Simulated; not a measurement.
# Si on V(100): change of the work function, part 4 of 5

How does Si on the top site change the work function of V(100) as the layer fills?

Plane-wave DFT, PBE, built-in PAW (the session's first sound run).

So far, work function, upper face (eV): step 2 (the clean slab) 3.71; step 3 (46 atoms, coverage 0.111 ML, cell 3x3) 4.27; step 4 (21 atoms, coverage 0.25 ML, cell 2x2) 4.53; step 5 (22 atoms, coverage 0.5 ML, cell 2x2) 5.01.

## (6) The covered slab, k-mesh 10×10×1, coverage 1 ML

System of this step: V5Si (Si/V(100)). The cell holds 6 atoms: 5 V and 1 Si. Its edges and angles: a = 3.020 Å, b = 3.020 Å, c = 26.548 Å, α = 90.0°, β = 90.0°, γ = 90.0°. Vacuum lies along c.

Another coverage, to see how the dipoles act on each other as their distance changes.

The input, input.yaml:

```yaml
crystal:
  lattice:
    - [3.02, 0.0, 0.0]
    - [0.0, 3.02, 0.0]
    - [0.0, 0.0, 26.5476224253]
  atoms:
    - { symbol: V, position: [0.0, 0.0, 0.3390134098] }
    - { symbol: V, position: [0.5, 0.5, 0.3958923264] }
    - { symbol: V, position: [0.0, 0.0, 0.4510953671] }
    - { symbol: V, position: [0.5, 0.5, 0.508567297] }
    - { symbol: V, position: [0.0, 0.0, 0.55657046] }
    - { symbol: Si, position: [0.0, 0.0, 0.6609865902] }
kpoints:
  mp_grid: { grid: [10, 10, 1] }
hamiltonian:
  xc: pbe
scf:
  occupations: { method: fermi_dirac, width: 0.1 }
  convergence: { dr2_threshold: 1.0e-08 }
efield:
  axis: 3
  dipole_correction: true
  ramp_position: 0.97
  ramp_width: 0.06
relax:
  f_tol: 0.02
  max_steps: 60
  constraints: [{ sites: [0, 1] }]
output:
  bader: true
  write_potential: true
  write_density: true
  volumetric_format: npy
```

Run with:

```sh
dft run input.yaml --threads 4 --pin off --max-ram 12288MiB --backend cpu --events-out ev --progress --plain --runs-dir out
```

Numbers of over 12 decimals in the logs are rounded to 6 here.

Log:

```text
[...]
Crystal: 6 atoms, lattice volume = 242.125 Å³
Basis set: ecut = 420 eV, 4673 PW (Γ), exchange–correlation on 48×48×360 points (8 copies of the dense FFT grid, shifted against one another)
Bands: 42, of which v1, the nominal top of the filled ones, is band 35 counted from 1 (34 counted from 0)
Symmetry: 8 space group operations
[...]
- { symbol: V, position: [0, 0.0, 0.558594] }
    - { symbol: Si, position: [0, 0.0, 0.652392] }
--- Bader charges: 6 sites ---
  site symbol  charge [e]  shift [e]
     0      V     -0.0782     0.0001
     1      V      0.0239     0.0004
     2      V      0.1127     0.0008
     3      V     -0.0189     0.0011
     4      V      0.1444     0.0009
     5     Si     -0.1839     0.0003
  estimated error of the sums over rays = 7.4e-4 e
[key lines of the parts left out:]
SCF converged after 8 iterations
Free energy (F): -15194.283098 eV
Fermi energy:    2.448210 eV
Dipole field:    D = -0.044595 V/Å  (p = -0.059671 e·Å, saw-weighted, corrected)
Work function:   Φ+ = 5.0162 eV   Φ− = 3.8323 eV
```

It took 30 s on 4 threads of Arm Neoverse V2, shared host; peak memory 0.61 GiB; 2 min of CPU time.

Step by step:

```tsv
step	energy less that of the first step (eV)	largest force component (eV/Å)
1	0.0000	1.1004
2	-0.1324	0.3109
3	-0.1391	0.0808
4	-0.1403	0.0149
```

The run keeps the 8 symmetry operations that it works with, so distortions that break them were not tested.

The atoms that moved most (Å):

```tsv
atom	dx	dy	dz	length
Si6	0.000	0.000	-0.228	0.228
V5	0.000	0.000	0.054	0.054
V4	0.000	0.000	-0.030	0.030
```

The relaxed structure:

```xyz
6
Lattice="3.0200 0.0000 0.0000 0.0000 3.0200 0.0000 0.0000 0.0000 26.5476" Properties=species:S:1:pos:R:3
V     0.0000    0.0000    9.0000
V     1.5100    1.5100   10.5100
V     0.0000    0.0000   11.9767
V     1.5100    1.5100   13.4713
V     0.0000    0.0000   14.8293
Si    0.0000    0.0000   17.3195
```

Running mean over 1.51 Å of the planar mean; the ramp of the sawtooth is left out. Electron's electrostatic potential energy less the Fermi level against z:

z (Å), electron's electrostatic potential energy less the Fermi level (eV) and a bar from the least value:
```
      3.5       3.83 ###########################
      4.0       3.83 ###########################
      4.5       3.83 ###########################
      5.0       3.82 ###########################
      5.5       3.80 ###########################
      6.0       3.74 ###########################
      6.5       3.58 ###########################
      7.0       3.13 ##########################
      7.5       1.85 #######################
      8.0      -1.27 ################
      8.5      -4.91 #########
      9.0      -7.42 ###
      9.5      -7.88 ##
     10.0      -7.84 ##
     10.5      -7.93 ##
     11.0      -8.12 ##
     11.5      -8.15 ##
     12.0      -8.03 ##
     12.5      -7.96 ##
     13.0      -8.01 ##
     13.5      -8.46 #
     14.0      -8.92 
     14.5      -8.75 
     15.0      -6.86 ####
     15.5      -3.28 ############
     16.0      -0.70 ##################
     16.5      -2.20 ##############
     17.0      -5.91 ######
     17.5      -6.57 #####
     18.0      -3.03 #############
     18.5       1.62 #######################
     19.0       4.04 ############################
     19.5       4.75 #############################
     20.0       4.95 ##############################
     20.5       5.00 ##############################
     21.0       5.01 ##############################
     21.5       5.02 ##############################
     22.0       5.02 ##############################
     22.5       5.02 ##############################
     23.0       5.02 ##############################
```

The relaxation took 4 steps and lowered the energy by 0.14 eV; the largest force on the free atoms ends at 0.015 eV/Å.

The covered face has 5.02 eV, +1.30 eV against the clean one; the bare back face has moved by -0.00 eV, a measure of how thin the slab is.

## (7) Work function against coverage

This step: plane-wave DFT, PBE, built-in PAW; work function against coverage.

The runs are now put side by side.

This step gave:

* work function of the clean face: 3.712 eV
* largest change of the work function: 1.304 eV

Table of work function of the covered face by coverage:

```tsv
coverage (adsorbates/nm²)	work function of the covered face (eV)
0.00	3.71
1.22	4.27
2.74	4.53
5.48	5.01
10.96	5.02
```

The dipole per adsorbate comes from the change of the cell's dipole. Coverage, by row:

```tsv
coverage (1/nm²)	coverage (ML)	work function (eV)	change (eV)	dipole per adsorbate, positive end outwards (debye)	mean height of the added atoms over the highest substrate atom (Å)
1.218	0.1111	4.27	0.558	-1.205	2.134
2.741	0.25	4.533	0.8215	-0.796	2.136
5.482	0.5	5.007	1.295	-0.626	2.003
10.96	1	5.016	1.304	-0.316	2.49
```

## (8) The 0.25 ML cell at another level of theory, cutoff 420 eV, functional LDA

This step: plane-wave DFT, LDA, built-in PAW.

System of this step: V20Si (Si/V(100)). The cell holds 21 atoms: 20 V and 1 Si. Its edges and angles: a = 6.040 Å, b = 6.040 Å, c = 26.548 Å, α = 90.0°, β = 90.0°, γ = 90.0°. Vacuum lies along c.

The geometry is kept and the functional is LDA.

The input, input.yaml:

```yaml
crystal:
  lattice:
    - [6.04, 0.0, 0.0]
    - [0.0, 6.04, 0.0]
    - [0.0, 0.0, 26.5476224253]
  atoms:
    - { symbol: V, position: [0.0, 0.0, 0.3390134098] }
    - { symbol: V, position: [0.25, 0.25, 0.3958923264] }
    - { symbol: V, position: [0.0, 0.0, 0.4509323378] }
    - { symbol: V, position: [0.2540337536, 0.2540337536, 0.5082315566] }
    - { symbol: V, position: [0.0, 0.0, 0.5543640857] }
    - { symbol: V, position: [0.0, 0.5, 0.3390134098] }
    - { symbol: V, position: [0.25, 0.75, 0.3958923264] }
    - { symbol: V, position: [0.0, 0.5, 0.4511577548] }
    - { symbol: V, position: [0.2540337536, 0.7459662464, 0.5082315566] }
    - { symbol: V, position: [0.0, 0.5, 0.5599906456] }
    - { symbol: V, position: [0.5, 0.0, 0.3390134098] }
    - { symbol: V, position: [0.75, 0.25, 0.3958923264] }
    - { symbol: V, position: [0.5, 0.0, 0.4511577548] }
    - { symbol: V, position: [0.7459662464, 0.2540337536, 0.5082315566] }
    - { symbol: V, position: [0.5, 0.0, 0.5599906456] }
    - { symbol: V, position: [0.5, 0.5, 0.3390134098] }
    - { symbol: V, position: [0.75, 0.75, 0.3958923264] }
    - { symbol: V, position: [0.5, 0.5, 0.4508944431] }
    - { symbol: V, position: [0.7459662464, 0.7459662464, 0.5082315566] }
    - { symbol: V, position: [0.5, 0.5, 0.5549008265] }
    - { symbol: Si, position: [0.0, 0.0, 0.6404444411] }
kpoints:
  mp_grid: { grid: [5, 5, 1] }
hamiltonian:
  xc: lda
scf:
  occupations: { method: fermi_dirac, width: 0.1 }
  convergence: { dr2_threshold: 1.0e-08 }
efield:
  axis: 3
  dipole_correction: true
  ramp_position: 0.97
  ramp_width: 0.06
output:
  write_potential: true
  write_density: true
  volumetric_format: npy
```

Log:

```text
[...]
Crystal: 21 atoms, lattice volume = 968.500 Å³
Basis set: ecut = 420 eV, 18989 PW (Γ)
Bands: 159, of which v1, the nominal top of the filled ones, is band 132 counted from 1 (131 counted from 0)
Symmetry: 8 space group operations
[...]
k-points: 6 of 25
[...]
SCF iter   1: F=—  HF=-57802.274694 eV  |F-HF|=—  |Δ(HF+E_count)|=         —  Δρ=1.92e-2  dr2=3.16e1  ethr=1.77e-3  p=-0.068 e·Å  D=-1.26e-2 V/Å  ΔV_dip=0.34 eV  dr2_dipole=9.97e0  V_vac-E_F(+/−)=4.59/4.26 eV  ⟨swp⟩=11.5  Hψ=4827  notcnv=0
[...]
SCF iter  11: F=-57801.890831 eV  HF=-57801.890831 eV  |F-HF|=2.69e-9  |Δ(HF+E_count)|=   7.28e-9  Δρ=2.93e-7  dr2=2.05e-9  ethr=3.79e-12  p=-0.123 e·Å  D=-2.29e-2 V/Å  ΔV_dip=0.61 eV  dr2_dipole=5.33e-11  V_vac-E_F(+/−)=4.68/4.07 eV  ⟨swp⟩=10.7  Hψ=2577  notcnv=0
SCF 1 converged in 11 iterations: F = -57801.890831 eV  dr2 = 2.05e-9
[...]
SCF converged after 11 iterations
Free energy (F): -57801.890831 eV
[...]
Internal energy: -57800.844637 eV  (E = F + TS)
E sigma→0 (E₀):  -57801.367734 eV
Entropy (-TS):   -1.046194 eV (-49.819 meV/atom)
Fermi energy:    1.741298 eV
Dipole field:    D = -0.022921 V/Å  (p = -0.122680 e·Å, saw-weighted, corrected)
Work function:   Φ+ = 4.6797 eV   Φ− = 4.0712 eV
[...]
--- Band table (eV; the first three rows and the last of 6) ---
  k-point 0: bands = [... 128 lower, 1.7424, 1.8849, 1.9415, 1.9560, 1.9560, 1.9877, 1.9877, 2.1154, ... 23 higher]
  k-point 1: bands = [... 128 lower, 1.6294, 1.6796, 1.7354, 1.7873, 1.9430, 2.0581, 2.0745, 2.0836, ... 23 higher]
  k-point 2: bands = [... 128 lower, 1.5879, 1.6031, 1.6922, 1.7093, 1.8052, 1.8302, 1.8761, 1.9379, ... 23 higher]
  k-point 5: bands = [... 128 lower, 1.2351, 1.2609, 1.2871, 1.3303, 1.5900, 1.6402, 1.6739, 1.8208, ... 23 higher]
```

Wall time 51 s (4 threads); peak memory 3.1 GiB.

This step gave:

```yaml
energy_at_zero_smearing: -57801.3677 eV
work_function_upper_face: 4.680 eV
work_function_lower_face: 4.071 eV
dipole_along_the_normal: -0.1227 e·Å
step_between_the_vacuum_levels: 0.6085 eV
```

The work function comes to 4.68 eV, +0.15 eV from the first level.

## (9) The 0.25 ML cell at another level of theory, cutoff 420 eV, functional revpbe

This step: plane-wave DFT, revPBE, built-in PAW.

The geometry is kept and the functional is revPBE.

input.yaml: that of step 8 with these lines changed.

```diff
@@ -30,3 +30,3 @@
 hamiltonian:
-  xc: lda
+  xc: revpbe
 scf:
```

Log:

```text
[...]
Crystal: 21 atoms, lattice volume = 968.500 Å³
Basis set: ecut = 420 eV, 18989 PW (Γ)
Bands: 159, of which v1, the nominal top of the filled ones, is band 132 counted from 1 (131 counted from 0)
Symmetry: 8 space group operations
[...]
k-points: 6 of 25
[...]
SCF iter   1: F=—  HF=-58937.766925 eV  |F-HF|=—  |Δ(HF+E_count)|=         —  Δρ=1.87e-2  dr2=3.53e1  ethr=1.77e-3  p=-0.068 e·Å  D=-1.26e-2 V/Å  ΔV_dip=0.34 eV  dr2_dipole=1.25e1  V_vac-E_F(+/−)=4.20/3.86 eV  ⟨swp⟩=11.7  Hψ=4369  notcnv=0
[...]
SCF iter  12: F=-58937.365400 eV  HF=-58937.365400 eV  |F-HF|=3.65e-9  |Δ(HF+E_count)|=   9.41e-8  Δρ=4.30e-7  dr2=3.85e-9  ethr=3.79e-12  p=-0.154 e·Å  D=-2.88e-2 V/Å  ΔV_dip=0.76 eV  dr2_dipole=5.84e-11  V_vac-E_F(+/−)=4.47/3.70 eV  ⟨swp⟩=9.0  Hψ=2563  notcnv=0
SCF 1 converged in 12 iterations: F = -58937.365400 eV  dr2 = 3.85e-9
[...]
SCF converged after 12 iterations
Free energy (F): -58937.365400 eV
[...]
Internal energy: -58936.336079 eV  (E = F + TS)
E sigma→0 (E₀):  -58936.850739 eV
Entropy (-TS):   -1.029322 eV (-49.015 meV/atom)
Fermi energy:    2.069534 eV
Dipole field:    D = -0.028808 V/Å  (p = -0.154189 e·Å, saw-weighted, corrected)
Work function:   Φ+ = 4.4677 eV   Φ− = 3.7029 eV
[...]
--- Band table (eV; the first three rows and the last of 6) ---
  k-point 0: bands = [... 128 lower, 2.0758, 2.2046, 2.2817, 2.2817, 2.2866, 2.3210, 2.3210, 2.4579, ... 23 higher]
  k-point 1: bands = [... 128 lower, 1.9634, 2.0231, 2.0616, 2.1304, 2.2852, 2.3578, 2.4085, 2.4210, ... 23 higher]
  k-point 2: bands = [... 128 lower, 1.9179, 1.9249, 1.9967, 2.0204, 2.1423, 2.1707, 2.2138, 2.2727, ... 23 higher]
  k-point 5: bands = [... 128 lower, 1.5719, 1.5907, 1.6217, 1.6481, 1.9172, 1.9705, 2.0093, 2.1397, ... 23 higher]
```

The job ended after 54 s (4 threads; peak memory 3.2 GiB; 3.6 min of CPU time).

Numbers from this step:

```
energy at zero smearing        : -58936.8507 eV
work function, upper face      : 4.468 eV
work function, lower face      : 3.703 eV
dipole along the normal        : -0.1542 e·Å
step between the vacuum levels : 0.7648 eV
```

The work function comes to 4.47 eV, -0.07 eV from the first level.

## (10) The 0.25 ML cell at another level of theory, cutoff 500 eV, functional r2SCAN

This step: plane-wave DFT, r2SCAN, built-in PAW.

The geometry is kept and the functional is r2SCAN; other changes against the main runs: cutoff 420 → 500.

input.yaml: that of step 9 with these lines changed.

```diff
@@ -30,3 +30,3 @@
 hamiltonian:
-  xc: revpbe
+  xc: r2scan
 scf:
```

Log:

```text
[...]
Crystal: 21 atoms, lattice volume = 968.500 Å³
Basis set: ecut = 500 eV, 24577 PW (Γ), exchange–correlation on 180×180×800 points (64 copies of the dense FFT grid, shifted against one another)
Bands: 159, of which v1, the nominal top of the filled ones, is band 132 counted from 1 (131 counted from 0)
Symmetry: 8 space group operations
[...]
k-point 0: bands = [... 128 lower, 1.9195, 2.0477, 2.1503, 2.1503, 2.1662, 2.2010, 2.2010, 2.3503, ... 23 higher]
  k-point 1: bands = [... 128 lower, 1.8204, 1.8927, 1.9066, 2.0028, 2.1681, 2.1877, 2.2689, 2.3031, ... 23 higher]
  k-point 2: bands = [... 128 lower, 1.7449, 1.7631, 1.8207, 1.8457, 2.0041, 2.0571, 2.0814, 2.1425, ... 23 higher]
  k-point 5: bands = [... 128 lower, 1.4087, 1.4139, 1.4521, 1.4629, 1.7542, 1.8298, 1.8662, 1.9848, ... 23 higher]
[key lines of the parts left out:]
SCF converged after 12 iterations
Free energy (F): -58966.533758 eV
Fermi energy:    1.920933 eV
Dipole field:    D = -0.031087 V/Å  (p = -0.166385 e·Å, saw-weighted, corrected)
Work function:   Φ+ = 4.6639 eV   Φ− = 3.8386 eV
```

Run time: 1.7 min. Hardware: 4 threads; peak memory 5.1 GiB.

The work function comes to 4.66 eV, +0.13 eV from the first level.

## (11) The 0.25 ML cell at another level of theory, cutoff 420 eV, functional RPBE

This step: plane-wave DFT, RPBE, built-in PAW.

The geometry is kept and the functional is RPBE.

input.yaml: that of step 10 with these lines changed.

```diff
@@ -30,3 +30,3 @@
 hamiltonian:
-  xc: r2scan
+  xc: rpbe
 scf:
```

Log:

```text
[...]
Crystal: 21 atoms, lattice volume = 968.500 Å³
Basis set: ecut = 420 eV, 18989 PW (Γ)
Bands: 159, of which v1, the nominal top of the filled ones, is band 132 counted from 1 (131 counted from 0)
Symmetry: 8 space group operations
[...]
k-points: 6 of 25
[...]
k-point 0: bands = [... 128 lower, 2.0895, 2.2194, 2.2961, 2.2961, 2.3024, 2.3363, 2.3363, 2.4735, ... 23 higher]
  k-point 1: bands = [... 128 lower, 1.9786, 2.0389, 2.0762, 2.1461, 2.3008, 2.3702, 2.4237, 2.4365, ... 23 higher]
  k-point 2: bands = [... 128 lower, 1.9330, 1.9390, 2.0103, 2.0339, 2.1576, 2.1863, 2.2292, 2.2878, ... 23 higher]
  k-point 5: bands = [... 128 lower, 1.5874, 1.6057, 1.6370, 1.6624, 1.9315, 1.9851, 2.0247, 2.1541, ... 23 higher]
[key lines of the parts left out:]
SCF converged after 11 iterations
Free energy (F): -58963.759907 eV
Fermi energy:    2.084304 eV
Dipole field:    D = -0.029628 V/Å  (p = -0.158576 e·Å, saw-weighted, corrected)
Work function:   Φ+ = 4.4738 eV   Φ− = 3.6872 eV
```

Wall time 55 s (4 threads); peak memory 3.2 GiB.

The work function comes to 4.47 eV, -0.06 eV from the first level.

## (12) The series together

Times are for 4 threads of Arm Neoverse V2, shared host. The series side by side:

```tsv
no.	functional	work function, upper face (eV)	dipole along the normal (e·Å)	time	memory (GiB)
1	lda	4.680	-0.1227	51 s	3.1
2	revpbe	4.468	-0.1542	54 s	3.2
3	r2scan	4.664	-0.1664	1.7 min	5.1
4	rpbe	4.474	-0.1586	55 s	3.2
```

[end of part 4 of 5]

[Logs are printed without paths, hosts, clocks, repeated set-up lines and the standing remarks that a program may print on its own settings, such as how far it seeks lower states.]

[Hosts, paths, dates, database ids (printed as entryN), source tags and the programs' standing remarks are cut or masked in the printed files.]

[Maps of the electrostatic potential energy from the program leave out the sawtooth potential of an applied field or a dipole correction, so their vacuum need not be flat; planar profiles and work functions include it.]
